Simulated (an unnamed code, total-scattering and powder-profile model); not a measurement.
**Al2Si2Pb: what the settings do to G(r)**

Space group P-3m1 (no. 164), a = 4.1001 Å, c = 7.2619 Å.

```
site  atom    x    y       z
  1a    Pb    0    0       0
  2d    Si  2/3  1/3  0.7390
  2d    Al  2/3  1/3  0.3794
```

A made-up structure: cell and coordinates come from a PBEsol relaxation of a made-up starting structure.

G(r) = 4πr[ρ(r) − ρ₀] is calculated in real space: each pair gives a Gaussian of variance (Ui + Uj)(1 − δ₂/r² + Qbroad²r²) and weight bi bj/⟨b⟩², damped by exp(−(Qdamp r)²/2) and cut at Qmax. Base settings: neutron weights, Uiso Pb 0.0054, Si 0.0099, Al 0.0095 Å², Qmax 25 Å⁻¹, Qdamp 0.01 Å⁻¹, Qbroad 0 Å⁻¹, δ₂ 2.5 Å², r up to 12.0 Å.

Maxima of clear prominence from the shortest distance on (24 at most), r in Å (G in Å⁻²): 2.53 (1.0), 3.02 (3.5), 3.63 (1.0), 4.10 (4.6), 5.07 (2.6), 5.90 (-0.4), 6.53 (2.8), 7.14 (2.9), 7.69 (-1.0), 8.30 (6.9), 9.58 (-0.5), 10.18 (4.2), 10.92 (6.5), 11.80 (-0.8).

Change: Qmax removed.

Maxima: 2.53 (1.1), 3.02 (3.6), 3.63 (1.1), 4.10 (4.7), 5.07 (2.6), 5.89 (-0.4), 6.53 (2.8), 7.13 (2.9), 7.69 (-1.0), 8.30 (6.9), 9.58 (-0.5), 10.17 (4.2), 10.92 (6.5), 11.80 (-0.8). Against the base, the maximum nearest 2.53 Å goes from 1.0 to 1.1 Å⁻² (shells may merge or split there), the r.m.s. of G beyond 8.4 Å goes from 2.62 to 2.62 and the largest change of G is +0.1 Å⁻², at 4.1 Å. Qmax sets the resolution: a lower cut widens all peaks alike and adds ripples of period 2π/Qmax.

Change: Qmax to 16.

Maxima: 2.52 (1.0), 3.03 (3.1), 3.61 (1.0), 4.11 (4.0), 5.03 (2.6), 5.93 (-0.5), 6.54 (2.4), 7.12 (2.6), 7.70 (-0.9), 8.30 (6.5), 9.58 (-0.3), 10.19 (3.8), 10.94 (6.2), 11.80 (-0.5). Against the base, the maximum nearest 2.53 Å goes from 1.0 to 1.0 Å⁻² (shells may merge or split there), the r.m.s. of G beyond 8.4 Å goes from 2.62 to 2.62, the largest change of G is +0.7 Å⁻², at 4.2 Å and the ripple well below the shortest distance goes from 0.01 to 0.05. Qmax sets the resolution: a lower cut widens all peaks alike and adds ripples of period 2π/Qmax.

Change: Qdamp to 0.12.

Maxima: 2.53 (1.0), 3.02 (3.3), 3.63 (0.9), 4.10 (4.1), 5.07 (2.1), 5.46 (-1.0), 5.90 (-0.3), 6.53 (2.1), 7.14 (2.0), 7.69 (-0.7), 8.30 (4.2), 9.58 (-0.3), 10.17 (2.0), 10.92 (2.8), 11.80 (-0.3). Against the base, the maximum nearest 2.53 Å goes from 1.0 to 1.0 Å⁻² (shells may merge or split there), the r.m.s. of G beyond 8.4 Å goes from 2.62 to 1.20 and the largest change of G is -3.7 Å⁻², at 10.9 Å. Qdamp scales G by exp(−(Qdamp r)²/2), so it lowers the near peaks least.

Change: δ₂ to 0.

Maxima: 2.53 (0.6), 3.02 (2.8), 3.63 (0.7), 4.10 (4.1), 5.06 (2.4), 5.90 (-0.5), 6.53 (2.7), 7.14 (2.8), 7.69 (-1.1), 8.30 (6.8), 9.58 (-0.5), 10.18 (4.1), 10.92 (6.4), 11.80 (-0.8). Against the base, the maximum nearest 2.53 Å goes from 1.0 to 0.6 Å⁻² (shells may merge or split there), the r.m.s. of G beyond 8.4 Å goes from 2.62 to 2.60 and the largest change of G is -0.7 Å⁻², at 3.0 Å. δ₂ narrows mostly the nearest peaks, as correlated motion does.

**Question.** One more setting was changed from the base, and the maxima became 2.52 (-0.4), 3.03 (3.1), 3.63 (1.2), 4.10 (9.5), 5.09 (2.1), 5.88 (-1.0), 6.54 (2.2), 7.12 (5.3), 7.70 (-1.3), 8.30 (12.1), 9.62 (-1.1), 10.16 (7.0), 10.91 (11.6). Which, and how?

Against the base, the maximum nearest 2.53 Å goes from 1.0 to -0.4 Å⁻² (shells may merge or split there), the r.m.s. of G beyond 8.4 Å goes from 2.62 to 3.94 and the largest change of G is +5.2 Å⁻², at 10.9 Å. The change: the radiation to x-rays. Distances stay, weights change with bi bj.

Measured cost of a run of the study that this comes from (unnamed code, cell relaxation, PBEsol, Al2Si2Pb, 5 atoms, k-mesh 8×8×4, cutoff 420 eV): 5.7 s on 4 threads of Intel Xeon Platinum 8488C (Sapphire Rapids), shared host.

[Logs are printed without paths, hosts, clocks, repeated set-up lines and the standing remarks that a program may print on its own settings, such as how far it seeks lower states.]

[A formula made up here can match a known compound.]
